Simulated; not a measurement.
# From PBE to G0W0: HfS2/HfS2/HfS2 (1T multilayer), part 2 of 2

Wanted: the gap of HfS2/HfS2/HfS2 (1T multilayer) with a many-body correction, and the time that it takes.

PBE, then G0W0 on it, plane waves, PAW. Known limits of the many-body steps: finite bands, screening cutoff and k mesh; no spin-orbit coupling in G0W0; screening cutoff under 40 eV in some runs.

So far. Step 2 (Relaxation): The program's warnings for this run: band table not solved further. Step 3 (The PBE band structure): Over mesh and path the gap is 1.103 eV, from k = Γ to k = (0.500, 0.000, 0.000). The least direct gap found is 1.915 eV, at k = (0.250, 0.000, 0.000). The program's warnings for this run: xc potential rough in thin density.

## (4) One-shot GW

G0W0 replaces the xc potential by a self-energy built once from the orbitals of the start. Levels are corrected in the window of bands that the input names, at points of the mesh.

This step: G0W0 on PBE, plane waves, PAW; PAW set soft_1.

input.yaml

```yaml
crystal:
  lattice:
    - [3.6143115939, 0.0, 0.0]
    - [-1.8071557969, 3.1300856575, 0.0]
    - [0.0, 0.0, 52.1]
  atoms:
    - { symbol: Hf, position: [0.0, 0.0, 0.3890936916] }
    - { symbol: S, position: [0.3333333333, 0.6666666667, 0.4169792864] }
    - { symbol: S, position: [0.6666666667, 0.3333333333, 0.3611506974] }
    - { symbol: Hf, position: [0.0, 0.0, 0.5] }
    - { symbol: S, position: [0.3333333333, 0.6666666667, 0.5278709897] }
    - { symbol: S, position: [0.6666666667, 0.3333333333, 0.4721290103] }
    - { symbol: Hf, position: [0.0, 0.0, 0.6109063084] }
    - { symbol: S, position: [0.3333333333, 0.6666666667, 0.6388493026] }
    - { symbol: S, position: [0.6666666667, 0.3333333333, 0.5830207136] }
  periodic: [true, true, false]
kpoints:
  mp_grid: { grid: [6, 6, 1] }
hamiltonian:
  xc: pbe
  pseudopotentials: { kind: paw, paw: { folder: soft_1 } }
scf:
  occupations: { method: fixed }
  convergence: { dr2_threshold: 1.0e-10 }
gw:
  n_empty_bands: 783
  ecut_chi: 70.0
  qp_bands: [v3, c3]
  qp_kpoints: band_edges
  screening: { model: contour_deformation }
```

Run with:

```console
$ dft run input.yaml --threads 3 --pin off --max-ram 92160MiB --backend cuda --events-out ev --progress --plain --runs-dir out --devices 1 --max-vram 13GiB
```

Numbers of over 12 decimals in the logs are rounded to 6 here.

The program printed:

```text
GPUs: using 1 of 1 available (devices: 1).
[...]
GPU FFT provider: cuFFT
GPU libraries: cuBLAS 13.8.2, cuFFT 12.4.0, cuSOLVER 12.3.4
Crystal: 9 atoms, lattice volume = 589.413 Å³
Basis set: ecut = 420 eV, 11395 PW (Γ)
Bands: 69, of which v1, the nominal top of the filled ones, is band 57 counted from 1 (56 counted from 0)
Symmetry: 12 space group operations
[...]
k-points: 7 of 36
[...]
GPU buffer pool allocated for 225000 grid points (all kernels)
[...]
SCF iter   1: F=—  HF=-52595.586385 eV  |F-HF|=—  |Δ(HF+E_count)|=         —  Δρ=3.07e-2  dr2=8.85e0  ethr=3.10e-3  ⟨swp⟩=7.0  Hψ=2337  notcnv=0  defer=59
[...]
SCF iter  15: F=-52592.989100 eV  HF=-52592.989100 eV  |F-HF|=3.93e-10  |Δ(HF+E_count)|=  4.37e-10  Δρ=4.25e-8  dr2=1.09e-11  ethr=1.00e-12  ⟨swp⟩=4.0  Hψ=1408  notcnv=0
SCF 1 converged in 15 iterations: F = -52592.989100 eV  dr2 = 1.09e-11
[...]
the band table was solved once the SCF had ended and its energy, with any forces and stress, was formed, with the checks that follow a solve (2605 applications of the Hamiltonian). They found nothing against the state; the energy, forces and stress were not computed again (output.eigenvalues in the input reference)
[...]
WARN: eigensolver did not converge (k=3): 2 band(s) unlocked after 6 eigensolves, warm-restarted (20 sweeps on the last) at ethr=1.36e-11 eV (storage-precision floor; scheduled 1.00e-12 eV) (lowest unlocked band 843, counted from 0; max residual 2.19e-4 eV among the unlocked bands, 2.19e-4 eV over every band; other slots of this pass that fall short are told together in one closing line; warning suppressed until the next SCF loop or pass starts)
G₀W₀ screening: q 1/7
[... further progress lines ...]
SCF converged after 15 iterations
Free energy (F): -52592.989100 eV
[...]
Internal energy: -52592.989100 eV  (E = F + TS)
E sigma→0 (E₀):  -52592.989100 eV
Fermi energy:    -6.312496 eV
[...]
--- Band table (eV; the first three rows and the last of 7) ---
  k-point 0: bands = [... 53 lower, -6.3593, -6.3593, -6.3125, -6.3125, -4.3222, -4.3222, -4.2937, -4.2937, ... 8 higher]
  k-point 1: bands = [... 53 lower, -6.9476, -6.8794, -6.8014, -6.4318, -4.4606, -4.4343, -4.4247, -3.5342, ... 8 higher]
  k-point 2: bands = [... 53 lower, -7.4008, -7.3186, -7.2808, -6.9537, -5.0072, -4.9529, -4.9109, -2.6377, ... 8 higher]
  k-point 6: bands = [... 53 lower, -8.1802, -8.1195, -8.1195, -7.9678, -3.6185, -3.5284, -3.4629, -2.8990, ... 8 higher]
--- G₀W₀: contour deformation, 7 samples at zero and on the imaginary axis and 1 off it, 36 q-points, 783 empty bands' worth ---
  eigenvalues of the whole cell's RPA ε∞ on this k-mesh (on a slab, of 1 + 4πα/V) = 1.2672, 4.6436, 4.6436; static W/v taken at q = 0 is 0.349654
  band pass: the eigensolver left bands unlocked in 1 slot; of largest residual, k=3: 1 band unlocked, the lowest band 844 (counted from 1), max residual 8.17e-5 eV over all its bands; `*` marks the rows of those k-points, and any row can be off: every row's sums read bands of every k-point
  gw.qp_kpoints: band_edges: 4 of 7 stored k-points solved, in 1 pass; an edge of the gap read off the rows below is read off those points alone
    valence top: of the k-points left out ik 4 came nearest to being solved in a further pass, in band 57 (counted from 1, as in the quasiparticle table): it holds the edge there only if its correction is more favourable than any solved in that band by at least 0.566 eV; those differ by 0.068 eV
    conduction bottom: of the k-points left out ik 5 came nearest to being solved in a further pass, in band 58 (counted from 1, as in the quasiparticle table): it holds the edge there only if its correction is more favourable than any solved in that band by at least 0.875 eV; those differ by 0.131 eV
    ik  band        ε_KS         Σx   Σc(E_QP)       V_xc       Z   E_QP_lin       E_QP  E_QP is
     0    55     -6.3593   -18.6298     1.9049   -16.3398  0.7372    -6.7481    -6.7444  root
     0    56     -6.3125   -18.6690     1.8937   -16.4075  0.7399    -6.6835    -6.6803  root
     0    57     -6.3125   -18.6690     1.8937   -16.4075  0.7399    -6.6835    -6.6803  root
     0    58     -4.3222   -10.7344    -4.4918   -15.8553  0.7454    -3.6811    -3.6932  root
     0    59     -4.3222   -10.7344    -4.4918   -15.8553  0.7454    -3.6811    -3.6932  root
     0    60     -4.2937   -10.7716    -4.4847   -15.9098  0.7417    -3.6265    -3.6403  root
     1    55     -6.8794   -18.1890     1.8469   -15.9597  0.7362    -7.2657    -7.2619  root
     1    56     -6.8014   -17.9999     2.1466   -15.4194  0.7268    -7.2409    -7.2353  root
     1    57     -6.4318   -18.2415     2.0124   -15.8647  0.7334    -6.7996    -6.7962  root
     1    58     -4.4606   -10.4728    -4.2434   -15.2940  0.7472    -3.8732    -3.8829  root
     1    59     -4.4343   -10.4788    -4.2580   -15.3372  0.7434    -3.8229    -3.8340  root
     1    60     -4.4247   -10.4768    -4.2710   -15.3404  0.7441    -3.8214    -3.8322  root
     2    55     -7.3186   -18.4254     2.2004   -15.7786  0.7311    -7.7711    -7.7651  root
     2    56     -7.2808   -17.9972     2.3367   -15.2036  0.7181    -7.7451    -7.7376  root
     2    57     -6.9537   -18.2442     2.2019   -15.6405  0.7274    -7.3602    -7.3555  root
     2    58     -5.0072   -10.0780    -3.9648   -14.5612  0.7511    -4.4819    -4.4887  root
     2    59     -4.9529   -10.1660    -3.9143   -14.6249  0.7475    -4.4004    -4.4083  root
     2    60     -4.9109   -10.3091    -3.8999   -14.7436  0.7487    -4.3689    -4.3764  root
     3    55     -7.4093   -18.6136     2.3896   -15.7326  0.7263    -7.9082    -7.9007  root *
     3    56     -7.3136   -18.6910     2.3608   -15.8617  0.7310    -7.7886    -7.7820  root *
     3    57     -7.2504   -18.2273     2.3192   -15.4758  0.7245    -7.6887    -7.6827  root *
     3    58     -5.2097   -10.2123    -3.7789   -14.4893  0.7512    -4.7057    -4.7117  root *
     3    59     -5.1391   -10.3423    -3.7305   -14.6018  0.7472    -4.6028    -4.6100  root *
     3    60     -5.1064   -10.3972    -3.7355   -14.6491  0.7490    -4.5834    -4.5900  root *
```

It took 42 s on 1 × NVIDIA H100 80GB HBM3 (shared by 6 runs) with 3 threads of AMD EPYC 7R13 (Zen 3), shared host; peak memory 3.1 GiB.

This step gave:

```yaml
bands_summed: 840
plane_waves_in_the_screening_matrix: 845
q_points_in_the_mesh: 36
g0w0_gap_over_the_corrected_points: 1.969 eV
k_of_the_valence_top: 0, 0, 0
k_of_the_conduction_bottom: 0, -0.5, 0
starting_gap_on_the_mesh: 1.103 eV
z_at_the_valence_top: 0.7399
z_at_the_conduction_bottom: 0.7512
least_direct_g0w0_gap_over_the_corrected_points: 2.867 eV
```

Over 4 of 7 irreducible mesh points the G0W0 gap is 1.969 eV, from k = Γ to k = (0.000, -0.500, 0.000). The PBE gap of this run on the mesh is 1.103 eV. The two states that bound the G0W0 gap lie that far apart at the start, so the correction of the gap is 1.969 − 1.103 = +0.866 eV. The program's warnings for this run: eigensolver not converged.

Labels follow the order of the start: v1 is the top filled band, c1 the lowest empty one; levels that stay degenerate share a row, the window can cut a multiplet, doubted levels are not marked in this list, bands outside the window were not corrected, and the list may be a part of the corrected levels. Levels before and after the correction, in eV, zero at the valence-band top of each column:

|  | conduction bottom | valence top |
| --- | --- | --- |
| Kohn-Sham | 1.10 | 0.00 |
| G0W0 | 1.97 | 0.00 |

```
                   level  occupation  energy (eV)
Kohn-Sham           Γ v3           2       -0.047
Kohn-Sham        Γ v2-v1           2        0.000
Kohn-Sham        Γ c1-c2           0        1.990
Kohn-Sham           Γ c3           0        2.019
Kohn-Sham  (0 -0.5 0) v3           2       -1.097
Kohn-Sham  (0 -0.5 0) v2           2       -1.001
Kohn-Sham  (0 -0.5 0) v1           2       -0.938
Kohn-Sham  (0 -0.5 0) c1           0        1.103
Kohn-Sham  (0 -0.5 0) c2           0        1.173
Kohn-Sham  (0 -0.5 0) c3           0        1.206
     G0W0           Γ v3           2       -0.064
     G0W0        Γ v2-v1           2        0.000
     G0W0        Γ c1-c2           0        2.987
     G0W0           Γ c3           0        3.040
     G0W0  (0 -0.5 0) v3           2       -1.220
     G0W0  (0 -0.5 0) v2           2       -1.102
     G0W0  (0 -0.5 0) v1           2       -1.002
     G0W0  (0 -0.5 0) c1           0        1.969
     G0W0  (0 -0.5 0) c2           0        2.070
     G0W0  (0 -0.5 0) c3           0        2.090
```

The parts of the quasiparticle energy for the two states that bound the G0W0 gap, in eV on the run's own scale (QP = start + Σx + Σc − Vxc, with Σc at the quasiparticle energy):

```
             edge                       k  band   start       Σx      Σc      Vxc      Z      QP
      valence top                       Γ    56  −6.312  −18.669   1.894  −16.407  0.740  −6.680
conduction bottom  (0.000, -0.500, 0.000)    58  −5.210  −10.212  −3.779  −14.489  0.751  −4.712
```

## (5) Spin-orbit coupling

This run has two-component orbitals with spin-orbit coupling.

This step: DFT, PBE with spin-orbit coupling, plane waves, PAW; PAW set soft_1.

Edit input.yaml of step 4 so:

```diff
@@ -18,13 +18,21 @@
   mp_grid: { grid: [6, 6, 1] }
+  band_path:
+    path:
+      - [0.0, 0.0, 0.0]
+      - [0.5, 0.0, 0.0]
+      - [0.3333333333, 0.3333333333, 0.0]
+      - [0.25, 0.0, 0.0]
+    npoints: 1
 hamiltonian:
   xc: pbe
-  pseudopotentials: { kind: paw, paw: { folder: soft_1 } }
+  pseudopotentials: { kind: paw_fr, paw: { folder: soft_1 } }
 scf:
-  occupations: { method: fixed }
-  convergence: { dr2_threshold: 1.0e-10 }
-gw:
-  n_empty_bands: 783
-  ecut_chi: 70.0
-  qp_bands: [v3, c3]
-  qp_kpoints: band_edges
-  screening: { model: contour_deformation }
+  occupations: { method: fermi_dirac, width: 0.02 }
+  n_extra_bands: 14
+magnetization:
+  noncollinear: true
+  spin_orbit: true
+output:
+  eigenvalues: true
+  forces: true
+  stress: true
```

The program printed:

```text
[...]
GPUs: using 1 of 1 available (devices: 1).
[...]
non-collinear run that drives no moment, with spin-orbit: no starting moment large enough to seed its density (crystal.atoms[].spin), no starting occupations that ask for one, no magnetisation constraint and no magnetic field, so the semilocal B_xc is pinned to zero
[...]
GPU FFT provider: cuFFT
GPU libraries: cuBLAS 13.8.2, cuFFT 12.4.0, cuSOLVER 12.3.4
Crystal: 9 atoms, lattice volume = 589.413 Å³
Basis set: ecut = 420 eV, 11395 PW (Γ), exchange–correlation on 50×50×720 points (8 copies of the dense FFT grid, shifted against one another)
Bands: 128, of which v1, the nominal top of the filled ones, is band 114 counted from 1 (113 counted from 0)
Symmetry: 12 space group operations + 12 with time reversal
[...]
k-points: 7 of 36
Projection manifold: j_resolved (fully-relativistic pseudo-atomic orbitals)
[...]
GPU buffer pool allocated for 225000 grid points (all kernels)
[...]
SCF iter   1: F=—  HF=-52651.510795 eV  |F-HF|=—  |Δ(HF+E_count)|=         —  Δρ=3.07e-2  dr2=8.79e0  dr2_m=0.00e0 (ungated)  ethr=3.10e-3  |M|=0.00e0 ∫|m|=0.00e0 μB  |m|>n=0.0e0 m-floor=0.0e0 τ_xc=0.0e0  β_m=0.30  ⟨swp⟩=10.6  Hψ=3023  notcnv=0
[...]
spin=Noncollinear: Resta preconditioning applied to the charge; magnetization (m_x, m_y, m_z) channels mix plain (no charge-response kernel on spin).
[...]
site 5: m = (+0.0000, +0.0000, +0.0000) μB, |m| = 0.0000 μB  (R = 1.05 Å)
  site 6: m = (+0.0000, +0.0000, +0.0000) μB, |m| = 0.0000 μB  (R = 1.05 Å)
  site 7: m = (+0.0000, +0.0000, +0.0000) μB, |m| = 0.0000 μB  (R = 1.05 Å)
  site 8: m = (+0.0000, +0.0000, +0.0000) μB, |m| = 0.0000 μB  (R = 1.05 Å)
Free energy (F): -52648.953912 eV
[...]
Internal energy: -52648.953912 eV  (E = F + TS)
E sigma→0 (E₀):  -52648.953912 eV
Fermi energy:    -5.734191 eV
[...]
--- Forces (eV/Å), atoms counted from 1 ---
  atom   1  Hf     0.00000000    -0.00000000    -0.07721188
  atom   2  S      0.00000000    -0.00000000    -0.03984711
  atom   3  S      0.00000000     0.00000000    -0.07663730
  atom   4  Hf     0.00000000     0.00000000     0.00000000
  atom   5  S      0.00000000    -0.00000000    -0.02377631
  atom   6  S     -0.00000000     0.00000000     0.02377631
  atom   7  Hf    -0.00000000     0.00000000     0.07721188
  atom   8  S      0.00000000    -0.00000000     0.07663730
  atom   9  S     -0.00000000     0.00000000     0.03984711
  max |Σ_I F_I| component: 1.39e-17 eV/Å
--- 2D stress c σ (N/m, compression-positive) ---
        3.835830       0.000000       0.000000
        0.000000       3.835830       0.000000
        0.000000       0.000000       0.000000
  P = ½ c Tr σ = 3.8358 N/m
--- Band table (eV; the first three rows and the last of 7) ---
  k-point 0: bands = [... 110 lower, -6.2921, -6.2921, -6.2437, -6.2437, -4.3341, -4.3341, -4.3128, -4.3128, ... 10 higher]
  k-point 1: bands = [... 110 lower, -6.7737, -6.7737, -6.4247, -6.4247, -4.4574, -4.4574, -4.4324, -4.4324, ... 10 higher]
  k-point 2: bands = [... 110 lower, -7.2378, -7.2378, -6.9348, -6.9348, -5.0008, -5.0008, -4.9467, -4.9467, ... 10 higher]
  k-point 6: bands = [... 110 lower, -8.1110, -8.1110, -7.9489, -7.9489, -3.6206, -3.6206, -3.5337, -3.5337, ... 10 higher]
[key lines of the parts left out:]
SCF converged after 11 iterations
Magnetization: |M| = 0.0000 μB,  M = (+0.0000, +0.0000, +0.0000) μB
```

Run time: 9.5 s. Hardware: 1 × NVIDIA H100 80GB HBM3 (shared by 6 runs) with 3 threads; peak memory 1.3 GiB; 15 s of CPU time.

Numbers from this step:

```
gap                             : 1.040 eV
valence top at                  : Γ
conduction bottom at            : M
least direct gap                : 1.910 eV
cell height                     : 52.10 Å
thickness between outer atoms   : 14.47 Å
ionisation potential (top face) : 6.244 eV
electron affinity (top face)    : 5.204 eV
```

Over mesh and listed points the gap is 1.040 eV, from k = Γ to k = (0.500, 0.000, 0.000). The least direct gap found is 1.910 eV, at k = Γ. PBE+SOC against PBE: 1.040 − 1.103 = −0.063 eV, with the same mesh, set of files (read in its fully relativistic form for the spin-orbit run) and cutoff, and both edges at the same k points. The spin-orbit run sees mesh and listed points alone, so its gap is an upper bound: the coupling can move an edge off these points, and the change over the zone, its sign included where it is small, is not known.

## (6) The runs together

Each gap is the least one over the points named; times are wall times on shared hosts, not benchmarks. A G0W0 time includes the run's own self-consistent start. Runs with listed points see these and the mesh alone, so an edge that moves elsewhere is missed. Rows marked * are further runs, not shown as steps, whose inputs differ from the G0W0 step on the same start in the columns given; solver thresholds can differ too. Symmetry makes (0.500, 0.000, 0.000) and (0.000, -0.500, 0.000) one point.

```csv
level,mesh,"files, cutoff","bands summed, screening",points,gap (eV),valence top,conduction bottom,least direct gap (eV),time
PBE,6×6×1,"soft_1 PAW, 420 eV",-,mesh and path,1.103,Γ,"(0.500, 0.000, 0.000)",1.915,7.7 s
PBE+SOC,6×6×1,"soft_1 PAW, 420 eV",-,mesh and listed points,1.040,Γ,"(0.500, 0.000, 0.000)",1.910,9.5 s
G0W0@PBE*,6×6×1,"soft_1 PAW, 420 eV","370, 38 eV",4 of 7 irreducible mesh points,1.898,Γ,"(0.000, -0.500, 0.000)",2.832,35 s
G0W0@PBE,6×6×1,"soft_1 PAW, 420 eV","840, 70 eV",4 of 7 irreducible mesh points,1.969,Γ,"(0.000, -0.500, 0.000)",2.867,42 s
```

## (7) Results

| Quantity | Value |
| --- | --- |
| PBE gap over mesh and path | 1.103 eV, from k = Γ to k = (0.500, 0.000, 0.000) |
| G0W0@PBE gap over 4 of 7 irreducible mesh points | 1.969 eV, from k = Γ to k = (0.000, -0.500, 0.000) |
| PBE+SOC gap over mesh and listed points | 1.040 eV |
| GW settings | 6×6×1 mesh, 783 empty bands, screening to 70 eV, PAW set soft_1 files |
| known limits | finite bands, screening cutoff and k mesh; no spin-orbit coupling in G0W0; screening cutoff under 40 eV in some runs |

**Reading.** Over 4 of 7 irreducible mesh points the G0W0 gap is 1.969 eV, from k = Γ to k = (0.000, -0.500, 0.000). The PBE gap of this run on the mesh is 1.103 eV. The two states that bound the G0W0 gap lie that far apart at the start, so the correction of the gap is 1.969 − 1.103 = +0.866 eV. The valence state moves by −6.680 − (−6.312) = −0.368 eV and the conduction state by −4.712 − (−5.210) = +0.498 eV, on the run's own scale; with 370 bands the edge states move by −0.061 and +0.734 eV, so the split between the edges depends on the bands and cutoff. Both edges that PBE shows over mesh and path lie at k points where levels were corrected. Levels at other points were not corrected, so a lower G0W0 gap elsewhere in the zone is not ruled out. From 370 bands and 38 eV to 840 bands and 70 eV the gap moves by 1.969 − 1.898 = +0.071 eV; bands and screening cutoff rise together, so their parts are not told apart. Two runs can't test a law of convergence, so the limit is not known. PBE+SOC against PBE: 1.040 − 1.103 = −0.063 eV, with the same mesh, set of files (read in its fully relativistic form for the spin-orbit run) and cutoff, and both edges at the same k points. The spin-orbit run sees mesh and listed points alone, so its gap is an upper bound: the coupling can move an edge off these points, and the change over the zone, its sign included where it is small, is not known. What spin-orbit coupling does to the G0W0 levels was not computed, so no sum with the G0W0 gap is formed. For the G0W0 step: the program's warnings for this run: eigensolver not converged. The G0W0 runs are scalar-relativistic. No pair of G0W0 runs that differ in the mesh alone is shown (6×6×1 is a supercell whose nearest images lie 22 Å apart), so the error from the mesh is not known here. G0W0 is shown with one set of atomic data (soft_1 PAW), so the error from the files is not known here. A screening cutoff under 40 eV is crude: G0W0@PBE with 370 bands at 38 eV.

[Paths, hosts, dates, memory and timing lines, banners, echoed tables and standing remarks are left out of the program output.]

[Logs are printed without paths, hosts, clocks, repeated set-up lines and the standing remarks that a program may print on its own settings, such as how far it seeks lower states.]

[Runs of the session that timed out or met a known fault of the program may be left out.]

[Cells called generated may have been cut or substituted from an entry of the Crystallography Open Database or the Materials Project.]

[Hosts, paths, dates, database ids (printed as entryN), source tags and the programs' standing remarks are cut or masked in the printed files.]
